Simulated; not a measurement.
# N on Co(0001): change of the work function, part 2 of 4

Aim: the work function of Co(0001) at several coverages of N (fcc site), and the dipole that each adsorbate carries.

Plane-wave DFT, PBE, built-in PAW (set soft_1); PAW set soft_1.

So far, work function, upper face (eV): step 2 (the clean slab) 4.92.

## Step 3: Adsorbate added, k-mesh 4×4×1, coverage 0.111 ML

System of this step: N/Co(0001). The cell holds 37 atoms: 36 Co and 1 N. Its edges and angles: a = 7.530 Å, b = 7.530 Å, c = 25.446 Å, α = 90.0°, β = 90.0°, γ = 60.0°. Vacuum lies along c.

The clean slab as it ended is repeated in the plane and the adsorbate is set on one face; the cell's size fixes the coverage, and the k-mesh shrinks with it to keep the sampling density about even. Adsorbate and upper layers relax, since the dipole depends on the height.

The input, input.yaml:

```yaml
crystal:
  lattice:
    - [7.53, 0.0, 0.0]
    - [3.765, 6.5211712905, 0.0]
    - [0.0, 0.0, 25.4464660906]
  atoms:
    - { symbol: Co, position: [0.2222222222, 0.2222222222, 0.353683689], spin: 1.82 }
    - { symbol: Co, position: [0.0, 0.0, 0.4336794729], spin: 1.76 }
    - { symbol: Co, position: [0.2222222222, 0.2222222222, 0.5140558933], spin: 1.74 }
    - { symbol: Co, position: [0.0, 0.0, 0.5905016292], spin: 1.79 }
    - { symbol: Co, position: [0.2222222222, 0.5555555556, 0.353683689], spin: 1.82 }
    - { symbol: Co, position: [0.0, 0.3333333333, 0.4336794729], spin: 1.76 }
    - { symbol: Co, position: [0.2222222222, 0.5555555556, 0.5140558933], spin: 1.74 }
    - { symbol: Co, position: [0.0, 0.3333333333, 0.5905016292], spin: 1.79 }
    - { symbol: Co, position: [0.2222222222, 0.8888888889, 0.353683689], spin: 1.82 }
    - { symbol: Co, position: [0.0, 0.6666666667, 0.4336794729], spin: 1.76 }
    - { symbol: Co, position: [0.2222222222, 0.8888888889, 0.5140558933], spin: 1.74 }
    - { symbol: Co, position: [0.0, 0.6666666667, 0.5905016292], spin: 1.79 }
    - { symbol: Co, position: [0.5555555556, 0.2222222222, 0.353683689], spin: 1.82 }
    - { symbol: Co, position: [0.3333333333, 0.0, 0.4336794729], spin: 1.76 }
    - { symbol: Co, position: [0.5555555556, 0.2222222222, 0.5140558933], spin: 1.74 }
    - { symbol: Co, position: [0.3333333333, 0.0, 0.5905016292], spin: 1.79 }
    - { symbol: Co, position: [0.5555555556, 0.5555555556, 0.353683689], spin: 1.82 }
    - { symbol: Co, position: [0.3333333333, 0.3333333333, 0.4336794729], spin: 1.76 }
    - { symbol: Co, position: [0.5555555556, 0.5555555556, 0.5140558933], spin: 1.74 }
    - { symbol: Co, position: [0.3333333333, 0.3333333333, 0.5905016292], spin: 1.79 }
    - { symbol: Co, position: [0.5555555556, 0.8888888889, 0.353683689], spin: 1.82 }
    - { symbol: Co, position: [0.3333333333, 0.6666666667, 0.4336794729], spin: 1.76 }
    - { symbol: Co, position: [0.5555555556, 0.8888888889, 0.5140558933], spin: 1.74 }
    - { symbol: Co, position: [0.3333333333, 0.6666666667, 0.5905016292], spin: 1.79 }
    - { symbol: Co, position: [0.8888888889, 0.2222222222, 0.353683689], spin: 1.82 }
    - { symbol: Co, position: [0.6666666667, 0.0, 0.4336794729], spin: 1.76 }
    - { symbol: Co, position: [0.8888888889, 0.2222222222, 0.5140558933], spin: 1.74 }
    - { symbol: Co, position: [0.6666666667, 0.0, 0.5905016292], spin: 1.79 }
    - { symbol: Co, position: [0.8888888889, 0.5555555556, 0.353683689], spin: 1.82 }
    - { symbol: Co, position: [0.6666666667, 0.3333333333, 0.4336794729], spin: 1.76 }
    - { symbol: Co, position: [0.8888888889, 0.5555555556, 0.5140558933], spin: 1.74 }
    - { symbol: Co, position: [0.6666666667, 0.3333333333, 0.5905016292], spin: 1.79 }
    - { symbol: Co, position: [0.8888888889, 0.8888888889, 0.353683689], spin: 1.82 }
    - { symbol: Co, position: [0.6666666667, 0.6666666667, 0.4336794729], spin: 1.76 }
    - { symbol: Co, position: [0.8888888889, 0.8888888889, 0.5140558933], spin: 1.74 }
    - { symbol: Co, position: [0.6666666667, 0.6666666667, 0.5905016292], spin: 1.79 }
    - { symbol: "N", position: [0.1111111111, 0.1111111111, 0.646316311] }
magnetization:
  spin_polarized: true
kpoints:
  mp_grid: { grid: [4, 4, 1] }
hamiltonian:
  xc: pbe
  pseudopotentials: { kind: paw, paw: { folder: soft_1 } }
scf:
  occupations: { method: fermi_dirac, width: 0.1 }
  convergence: { dr2_threshold: 1.0e-08 }
efield:
  axis: 3
  dipole_correction: true
  ramp_position: 0.97
  ramp_width: 0.06
relax:
  f_tol: 0.02
  max_steps: 60
  constraints:
    - { sites: [0, 1, 4, 5, 8, 9, 12, 13, 16, 17, 20, 21, 24, 25, 28, 29, 32, 33] }
output:
  write_potential: true
  write_density: true
  volumetric_format: npy
```

Run with:

```sh
> dft run input.yaml --threads 4 --pin off --max-ram 16384MiB --backend cpu --events-out ev --progress --plain --runs-dir out
```

Numbers of over 12 decimals in the logs are rounded to 6 here.

Log:

```text
[...]
Crystal: 37 atoms, lattice volume = 1249.534 Å³
Basis set: ecut = 420 eV, 24469 PW (Γ), exchange–correlation on 108×108×360 points (8 copies of the dense FFT grid, shifted against one another)
Bands: 409, of which v1, the nominal top of the filled ones, is band 309 counted from 1 (308 counted from 0)
Symmetry: 6 space group operations
k-points: 4 of 16 (time reversal used)
[...]
Starting moments: Σ|m| = 63.99 μB on 36 of 37 sites
[...]
SCF iter   1: F=—  HF=-184897.529379 eV  |F-HF|=—  |Δ(HF+E_count)|=         —  Δρ=4.01e-2 (↑1.38e-2 ↓4.01e-2)  dr2=4.71e1  dr2_m=4.62e0  M=63.158 μB ∫|m|=65.025 μB  β_m=1.00  ethr=3.10e-3  p=-0.000 e·Å  D=-2.01e-7 V/Å  ΔV_dip=0.00 eV  dr2_dipole=1.37e0  V_vac-E_F(+/−)=7.53/7.53 eV  ⟨swp⟩=8.4  Hψ=15999  notcnv=0  defer=309
[...]
SCF iter  19: F=-184912.075576 eV  HF=-184912.075576 eV  |F-HF|=1.60e-9  |Δ(HF+E_count)|=   8.82e-9  Δρ=4.95e-7 (↑1.64e-7 ↓4.95e-7)  dr2=5.14e-9  dr2_m=4.98e-10  M=61.087 μB ∫|m|=66.716 μB  ethr=1.00e-12  p=-0.131 e·Å  D=-1.89e-2 V/Å  ΔV_dip=0.48 eV  dr2_dipole=4.07e-10  V_vac-E_F(+/−)=5.48/5.00 eV  ⟨swp⟩=6.4  Hψ=19424  notcnv=0
SCF 1 converged in 19 iterations: F = -184912.075576 eV  dr2 = 5.14e-9
[...]
relax step   1: F+E_penalty+E_count = -184912.07557583 eV  Δ(F+E_penalty+E_count) = +0.000e0 eV  max|allowed force component| = 4.283e0 eV/Å  Δτ_max = 0.0000 Å  (19 SCF iters, accepted)
[...]
SCF iter  15: F=-184912.668122 eV  HF=-184912.668122 eV  |F-HF|=1.19e-9  |Δ(HF+E_count)|=   6.37e-9  Δρ=2.43e-7 (↑6.24e-8 ↓2.43e-7)  dr2=9.62e-10  dr2_m=2.07e-10  M=60.856 μB ∫|m|=66.427 μB  ethr=1.00e-12  p=-0.096 e·Å  D=-1.39e-2 V/Å  ΔV_dip=0.35 eV  dr2_dipole=3.75e-11  V_vac-E_F(+/−)=5.35/5.00 eV  ⟨swp⟩=6.5  Hψ=18518  notcnv=0
SCF 2 converged in 15 iterations: F = -184912.668122 eV  dr2 = 9.62e-10
relax step   2: F+E_penalty+E_count = -184912.66812218 eV  Δ(F+E_penalty+E_count) = -5.925e-1 eV  max|allowed force component| = 3.213e0 eV/Å  Δτ_max = 0.1300 Å  (15 SCF iters, accepted)
SCF iter   1: F=—  HF=-184913.014475 eV  |F-HF|=—  |Δ(HF+E_count)|=         —  Δρ=5.20e-3 (↑4.66e-3 ↓5.20e-3)  dr2=6.21e-1  dr2_m=1.52e-1  M=60.679 μB ∫|m|=66.237 μB  β_m=1.00  ethr=1.39e-3  p=-0.096 e·Å  D=-1.39e-2 V/Å  ΔV_dip=0.35 eV  dr2_dipole=1.50e-4  V_vac-E_F(+/−)=5.35/4.99 eV  ⟨swp⟩=5.8  Hψ=7744  notcnv=0  defer=403
[...]
SCF iter  15: F=-184912.969895 eV  HF=-184912.969895 eV  |F-HF|=2.21e-9  |Δ(HF+E_count)|=   5.27e-9  Δρ=3.13e-7 (↑1.30e-7 ↓3.13e-7)  dr2=2.21e-9  dr2_m=1.80e-10  M=60.445 μB ∫|m|=66.029 μB  ethr=1.00e-12  p=-0.083 e·Å  D=-1.21e-2 V/Å  ΔV_dip=0.31 eV  dr2_dipole=1.76e-10  V_vac-E_F(+/−)=5.30/4.99 eV  ⟨swp⟩=7.0  Hψ=19270  notcnv=0
SCF 3 converged in 15 iterations: F = -184912.969895 eV  dr2 = 2.21e-9
relax step   3: F+E_penalty+E_count = -184912.96989500 eV  Δ(F+E_penalty+E_count) = -3.018e-1 eV  max|allowed force component| = 1.906e0 eV/Å  Δτ_max = 0.1552 Å  (15 SCF iters, accepted)
[...]
relax step   4: F+E_penalty+E_count = -184913.15582643 eV  Δ(F+E_penalty+E_count) = -1.859e-1 eV  max|allowed force component| = 6.125e-1 eV/Å  Δτ_max = 0.1935 Å  (13 SCF iters, accepted)
[...]
relax step   5: F+E_penalty+E_count = -184913.18772911 eV  Δ(F+E_penalty+E_count) = -3.190e-2 eV  max|allowed force component| = 5.578e-2 eV/Å  Δτ_max = 0.0360 Å  (14 SCF iters, accepted)
SCF iter   1: F=—  HF=-184913.188796 eV  |F-HF|=—  |Δ(HF+E_count)|=         —  Δρ=4.00e-4 (↑4.00e-4 ↓3.18e-4)  dr2=3.51e-3  dr2_m=1.01e-3  M=60.127 μB ∫|m|=65.674 μB  β_m=1.00  ethr=1.09e-5  p=-0.039 e·Å  D=-5.68e-3 V/Å  ΔV_dip=0.14 eV  dr2_dipole=2.37e-4  V_vac-E_F(+/−)=5.13/4.99 eV  ⟨swp⟩=2.8  Hψ=5556  notcnv=0  defer=408
[...]
SCF iter  12: F=-184913.188497 eV  HF=-184913.188497 eV  |F-HF|=7.28e-9  |Δ(HF+E_count)|=   5.36e-9  Δρ=5.87e-7 (↑1.15e-7 ↓5.87e-7)  dr2=8.85e-9  dr2_m=7.83e-10  M=60.113 μB ∫|m|=65.662 μB  ethr=1.00e-12  p=-0.040 e·Å  D=-5.75e-3 V/Å  ΔV_dip=0.15 eV  dr2_dipole=1.08e-9  V_vac-E_F(+/−)=5.13/4.99 eV  ⟨swp⟩=6.4  Hψ=18530  notcnv=0
SCF 6 converged in 12 iterations: F = -184913.188497 eV  dr2 = 8.85e-9
[...]
relax step   6: F+E_penalty+E_count = -184913.18849709 eV  Δ(F+E_penalty+E_count) = -7.680e-4 eV  max|allowed force component| = 1.741e-2 eV/Å  Δτ_max = 0.0085 Å  (12 SCF iters, accepted)
NSCF: frozen V_eff on 4 k-points
[...]
SCF converged after 12 iterations
Magnetization: 60.1134 μB (338.5567 up, 278.4433 down)
Absolute magnetization: 65.7195 μB (∫|ρ↑−ρ↓|, with the PAW one-centre terms)
[...]
Per-site moments (μB) at R_I (Å): [(1.828762, 1.030734), (1.757760, 1.027787), (1.792062, 0.993866), (1.092605, 0.730110), (1.830111, 1.030734), (1.757760, 1.027787), (1.733850, 0.995545), (1.092605, 0.730110), (1.828762, 1.030734), (1.752596, 1.024841), (1.792062, 0.993866), (1.778644, 0.997933), (1.830111, 1.030734), (1.757760, 1.027787), (1.733850, 0.995545), (1.092605, 0.730110), (1.830111, 1.030734), (1.755443,  [...]
Free energy (F): -184913.188497 eV
[...]
Internal energy: -184911.868129 eV  (E = F + TS)
E sigma→0 (E₀):  -184912.528313 eV
Entropy (-TS):   -1.320368 eV (-35.686 meV/atom)
Fermi energy:    2.544375 eV
Dipole field:    D = -0.005763 V/Å  (p = -0.039797 e·Å, saw-weighted, corrected)
Work function:   Φ+ = 5.1335 eV   Φ− = 4.9868 eV
[...]
--- Forces (eV/Å), atoms counted from 1 ---
  atom   1  Co    -0.00414215    -0.00239147     0.47390210
  atom   2  Co     0.00629070     0.00363194    -0.44343679
  atom   3  Co     0.01049756     0.00606077    -0.00639694
  atom   4  Co    -0.00353767    -0.00204248     0.00335135
  atom   5  Co     0.00591665    -0.00341598     0.43705231
  atom   6  Co    -0.00000000    -0.00726387    -0.44343679
  atom   7  Co    -0.00064956     0.00037503    -0.00375806
  atom   8  Co     0.00000000     0.00408495     0.00335135
  atom   9  Co     0.00000000     0.00478294     0.47390210
  atom  10  Co    -0.01922358     0.01109874    -0.48159172
  atom  11  Co     0.00000000    -0.01212154    -0.00639694
  atom  12  Co    -0.00005617     0.00003243     0.01741438
  atom  13  Co     0.00000000     0.00683196     0.43705231
  atom  14  Co    -0.00629070     0.00363194    -0.44343679
  atom  15  Co     0.00000000    -0.00075005    -0.00375806
  atom  16  Co     0.00353767    -0.00204248     0.00335135
  atom  17  Co    -0.00591665    -0.00341598     0.43705231
  atom  18  Co    -0.05430197    -0.03135126    -0.47803271
  atom  19  Co     0.00064956     0.00037503    -0.00375806
  atom  20  Co    -0.00069975    -0.00040400     0.00505740
  atom  21  Co    -0.00823943     0.00475704     0.47771677
  atom  22  Co    -0.00000000     0.06270251    -0.47803271
  atom  23  Co    -0.00334976     0.00193398     0.00141533
  atom  24  Co    -0.00000000     0.00080801     0.00505740
  atom  25  Co     0.00414215    -0.00239147     0.47390210
  atom  26  Co    -0.00000000    -0.02219748    -0.48159172
  atom  27  Co    -0.01049756     0.00606077    -0.00639694
  atom  28  Co     0.00000000    -0.00006486     0.01741438
  atom  29  Co     0.00000000    -0.00951407     0.47771677
  atom  30  Co     0.05430197    -0.03135126    -0.47803271
  atom  31  Co     0.00000000    -0.00386797     0.00141533
  atom  32  Co     0.00069975    -0.00040400     0.00505740
  atom  33  Co     0.00823943     0.00475704     0.47771677
  atom  34  Co     0.01922358     0.01109874    -0.48159172
  atom  35  Co     0.00334976     0.00193398     0.00141533
  atom  36  Co     0.00005617     0.00003243     0.01741438
  atom  37  N     -0.00000000     0.00000000    -0.00802942
  max |Σ_I F_I| component: 5.08e-5 eV/Å
--- Band table (eV; the first three rows and the last of 8) ---
  k-point 0 ↑: bands = [... 305 lower, 1.3699, 1.3719, 1.3753, 1.3753, 1.4073, 1.4118, 1.4239, 1.4239, ... 96 higher]
  k-point 1 ↑: bands = [... 305 lower, 1.3862, 1.3957, 1.4024, 1.4172, 1.4354, 1.4674, 1.4796, 1.5112, ... 96 higher]
  k-point 2 ↑: bands = [... 305 lower, 1.4249, 1.4407, 1.4510, 1.4652, 1.4737, 1.4853, 1.4954, 1.4973, ... 96 higher]
  k-point 3 ↓: bands = [... 305 lower, 3.3460, 3.3615, 3.3793, 3.3987, 3.4141, 3.4283, 3.4453, 3.4583, ... 96 higher]
--- Relaxed structure (6 steps of the walk, 6 accepted, 0 SCFs on fresh bases) ---
  F+E_penalty+E_count = -184913.18849709 eV   max|allowed force component| = 1.741e-2 eV/Å
  atoms:
    - { symbol: Co, position: [0.222222, 0.222222, 0.353683689] }
    - { symbol: Co, position: [1.1111101403313754e-11, 1.1111101403313758e-11, 0.4336794729] }
    - { symbol: Co, position: [0.222125, 0.222125, 0.514310] }
    - { symbol: Co, position: [-0.00179175, -0.00179175, 0.594411] }
    - { symbol: Co, position: [0.222222, 0.555556, 0.353683689] }
    - { symbol: Co, position: [1.1111056519297335e-11, 0.333333, 0.4336794729] }
    - { symbol: Co, position: [0.222048, 0.555643, 0.513017] }
    - { symbol: Co, position: [-0.00179175, 0.336917, 0.594411] }
    - { symbol: Co, position: [0.222222, 0.888889, 0.353683689] }
    - { symbol: Co, position: [-2.2222335083199596e-11, 0.666667, 0.4336794729] }
    - { symbol: Co, position: [0.222125, 0.889084, 0.514310] }
    - { symbol: Co, position: [-0.000112935, 0.666723, 0.589486] }
    - { symbol: Co, position: [0.555556, 0.222222, 0.353683689] }
    - { symbol: Co, position: [0.333333, 1.1111101403313758e-11, 0.4336794729] }
    - { symbol: Co, position: [0.555643, 0.222048, 0.513017] }
    - { symbol: Co, position: [0.336917, -0.00179175, 0.594411] }
    - { symbol: Co, position: [0.555556, 0.555556, 0.353683689] }
    - { symbol: Co, position: [0.333333, 0.333333, 0.4336794729] }
    - { symbol: Co, position: [0.555643, 0.555643, 0.513017] }
    - { symbol: Co, position: [0.335181, 0.335181, 0.589192] }
    - { symbol: Co, position: [0.555556, 0.888889, 0.353683689] }
    - { symbol: Co, position: [0.333333, 0.666667, 0.4336794729] }
    - { symbol: Co, position: [0.555357, 0.888988, 0.513367] }
    - { symbol: Co, position: [0.335181, 0.662971, 0.589192] }
    - { symbol: Co, position: [0.888889, 0.222222, 0.353683689] }
    - { symbol: Co, position: [0.666667, -2.2222234688031943e-11, 0.4336794729] }
    - { symbol: Co, position: [0.889084, 0.222125, 0.514310] }
    - { symbol: Co, position: [0.666723, -0.000112935, 0.589486] }
    - { symbol: Co, position: [0.888889, 0.555556, 0.353683689] }
    - { symbol: Co, position: [0.666667, 0.333333, 0.4336794729] }
    - { symbol: Co, position: [0.888988, 0.555357, 0.513367] }
    - { symbol: Co, position: [0.662971, 0.335181, 0.589192] }
    - { symbol: Co, position: [0.888889, 0.888889, 0.353683689] }
    - { symbol: Co, position: [0.666667, 0.666667, 0.4336794729] }
    - { symbol: Co, position: [0.888988, 0.888988, 0.513367] }
    - { symbol: Co, position: [0.666723, 0.666723, 0.589486] }
    - { symbol: N, position: [0.111111, 0.111111, 0.633004] }
```

Run time: 35 min. Hardware: 4 threads of Arm Neoverse V1, shared host; peak memory 9.9 GiB; 2.2 h of CPU time.

Relaxation path:

```
step  energy less that of the first step (eV)  largest force component (eV/Å)
   1                                   0.0000                          4.2830
   2                                  -0.5925                          3.2134
   3                                  -0.8943                          1.9062
   4                                  -1.0802                          0.6125
   5                                  -1.1122                          0.0558
   6                                  -1.1129                          0.0174
```

Forces are held to the 6 operations that the run works with; a distortion that breaks them can't arise in this run.

The atoms that moved most (Å):

| atom | dx | dy | dz | length |
| --- | --- | --- | --- | --- |
| N37 | 0.000 | 0.000 | -0.339 | 0.339 |
| Co4 | -0.020 | -0.012 | 0.099 | 0.102 |
| Co8 | 0.000 | 0.023 | 0.099 | 0.102 |
| Co16 | 0.020 | -0.012 | 0.099 | 0.102 |
| Co32 | -0.021 | 0.012 | -0.033 | 0.041 |
| Co24 | 0.000 | -0.024 | -0.033 | 0.041 |
| Co20 | 0.021 | 0.012 | -0.033 | 0.041 |
| Co15 | 0.000 | -0.001 | -0.026 | 0.026 |

Final coordinates:

```
Co N
1.0
     7.53000    0.00000    0.00000
     3.76500    6.52117    0.00000
     0.00000    0.00000   25.44647
Co N
36 1
Direct
  0.22222 0.22222 0.35368
  0.00000 0.00000 0.43368
  0.22212 0.22212 0.51431
  0.99821 0.99821 0.59441
  0.22222 0.55556 0.35368
  0.00000 0.33333 0.43368
  0.22205 0.55564 0.51302
  0.99821 0.33692 0.59441
  0.22222 0.88889 0.35368
  0.00000 0.66667 0.43368
  0.22212 0.88908 0.51431
  0.99989 0.66672 0.58949
  0.55556 0.22222 0.35368
  0.33333 0.00000 0.43368
  0.55564 0.22205 0.51302
  0.33692 0.99821 0.59441
  0.55556 0.55556 0.35368
  0.33333 0.33333 0.43368
  0.55564 0.55564 0.51302
  0.33518 0.33518 0.58919
  0.55556 0.88889 0.35368
  0.33333 0.66667 0.43368
  0.55536 0.88899 0.51337
  0.33518 0.66297 0.58919
  0.88889 0.22222 0.35368
  0.66667 0.00000 0.43368
  0.88908 0.22212 0.51431
  0.66672 0.99989 0.58949
  0.88889 0.55556 0.35368
  0.66667 0.33333 0.43368
  0.88899 0.55536 0.51337
  0.66297 0.33518 0.58919
  0.88889 0.88889 0.35368
  0.66667 0.66667 0.43368
  0.88899 0.88899 0.51337
  0.66672 0.66672 0.58949
  0.11111 0.11111 0.63300
```

This step gave:

- energy at zero smearing: -184912.5283 eV
- total moment: 60.11 μB
- work function, upper face: 5.134 eV
- dipole along the normal: -0.03980 e·Å
- step between the vacuum levels: 0.1467 eV

Running mean over 2.03561 Å of the planar mean; the ramp of the sawtooth is left out. Table of electron's electrostatic potential energy less the Fermi level by z:

```csv
z (Å),electron's electrostatic potential energy less the Fermi level (eV)
3,4.99
4,4.99
5,4.98
6,4.92
7,4.19
8,-3.22
9,-9.85
10,-10.1
11,-10.1
12,-10.2
13,-10.2
14,-10.8
15,-10.3
16,-4.30
17,3.77
18,5.05
19,5.13
20,5.13
21,5.13
22,5.13
```

Site moment by element, in μB:

```csv
element,atoms,mean,spread (r.m.s.),least,largest
Co,36,1.72,0.19,1.09,1.83
N,1,-0.04,0.00,-0.04,-0.04
```

The atoms farthest from the mean of their element:

```csv
atom,"x, y, z (Å)",site moment (μB)
Co8,"1.26, 2.20, 15.13",1.09
Co4,"-0.02, -0.01, 15.13",1.09
Co16,"2.53, -0.01, 15.13",1.09
Co5,"3.76, 3.62, 9.00",1.83
Co13,"5.02, 1.45, 9.00",1.83
Co17,"6.28, 3.62, 9.00",1.83
Co1,"2.51, 1.45, 9.00",1.83
Co25,"7.53, 1.45, 9.00",1.83
```

The relaxation took 6 steps and lowered the energy by 1.1 eV; the largest force on the free atoms ends at 0.017 eV/Å.

The covered face has 5.13 eV, +0.21 eV against the clean one; the bare back face has moved by -0.00 eV, a measure of how thin the slab is.

[end of part 2 of 4]

[Logs are printed without paths, hosts, clocks, repeated set-up lines and the standing remarks that a program may print on its own settings, such as how far it seeks lower states.]

[Hosts, paths, dates, database ids (printed as entryN), source tags and the programs' standing remarks are cut or masked in the printed files.]

[Maps of the electrostatic potential energy from the program leave out the sawtooth potential of an applied field or a dipole correction, so their vacuum need not be flat; planar profiles and work functions include it.]
